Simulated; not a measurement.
Entries from a set of simulations; values are calculated unless marked as measured.

```cif
data_fe17au12
_symmetry_space_group_name_H-M 'P 1'
_symmetry_Int_Tables_number 1
_cell_length_a 2.8838
_cell_length_b 2.8838
_cell_length_c 63.5887
_cell_angle_alpha 90.000
_cell_angle_beta 90.000
_cell_angle_gamma 90.000
_cell_volume 528.81
loop_
_atom_site_label
_atom_site_type_symbol
_atom_site_fract_x
_atom_site_fract_y
_atom_site_fract_z
_atom_site_occupancy
Au1 Au 0.00000 0.00000 0.11008 1
Au2 Au 0.50000 0.50000 0.14215 1
Au3 Au 0.00000 0.00000 0.17422 1
Au4 Au 0.50000 0.50000 0.20628 1
Au5 Au 0.00000 0.00000 0.23835 1
Au6 Au 0.50000 0.50000 0.27042 1
Au7 Au 0.00000 0.00000 0.30249 1
Au8 Au 0.50000 0.50000 0.33455 1
Au9 Au 0.00000 0.00000 0.36662 1
Au10 Au 0.50000 0.50000 0.39869 1
Au11 Au 0.00000 0.00000 0.43076 1
Au12 Au 0.50000 0.50000 0.46282 1
Fe13 Fe 0.50000 0.50000 0.53359 1
Fe14 Fe 0.00000 0.00000 0.55586 1
Fe15 Fe 0.50000 0.50000 0.57813 1
Fe16 Fe 0.00000 0.00000 0.60040 1
Fe17 Fe 0.50000 0.50000 0.62267 1
Fe18 Fe 0.00000 0.00000 0.64494 1
Fe19 Fe 0.50000 0.50000 0.66721 1
Fe20 Fe 0.00000 0.00000 0.68948 1
Fe21 Fe 0.50000 0.50000 0.71175 1
Fe22 Fe 0.00000 0.00000 0.73402 1
Fe23 Fe 0.50000 0.50000 0.75630 1
Fe24 Fe 0.00000 0.00000 0.77857 1
Fe25 Fe 0.50000 0.50000 0.80084 1
Fe26 Fe 0.00000 0.00000 0.82311 1
Fe27 Fe 0.50000 0.50000 0.84538 1
Fe28 Fe 0.00000 0.00000 0.86765 1
Fe29 Fe 0.50000 0.50000 0.88992 1
_calc_subject 'I(V) of Au(100) / 4.5 Å vacuum / Fe(100)'
_calc_method 'plane-wave DFT, PBE, PAW files, collinear spin; density and current solved under bias between two reservoirs (Landauer), atoms on ideal sites (and 1 further level or step)'
_calc_program 'unnamed code'
_calc_settings_of_one_run 'cutoff 420 eV, 7×7×1 k-mesh, Fermi-Dirac occupations, smearing width 0.1 eV, left face Au(100), right face Fe(100), gap 4.5 A, plane to plane, starting moments on Fe, summing to 51 μB'
_calc_cost '2 runs, 55 min in all on 4 threads of Arm Neoverse V2, shared host (the runs of this entry)'
_calc_notes 'The run is spin-polarised, with a total moment of 40.28 μB a cell (absolute 42.31). The program’s warnings: xc potential rough in thin density. Spin-orbit coupling is left out, which matters for Au. One magnetic start was tried, and the two spins conduct in parallel without mixing.'
_calc_conductance_at_0_v '8.3e13 S/m²'
_calc_current_density_at_minus_0p6_v '-5.06e13 A/m²'
_calc_current_density_at_minus_0p3_v '-2.29e13 A/m²'
_calc_current_density_at_0p3_v '2.74e13 A/m²'
_calc_current_density_at_0p6_v '5.52e13 A/m²'
_calc_voltage_drop_at_0p6_v '0.557 V'
```

[Logs are printed without paths, hosts, clocks, repeated set-up lines and the standing remarks that a program may print on its own settings, such as how far it seeks lower states.]

[Hosts, paths, dates, database ids (printed as entryN), source tags and the programs' standing remarks are cut or masked in the printed files.]
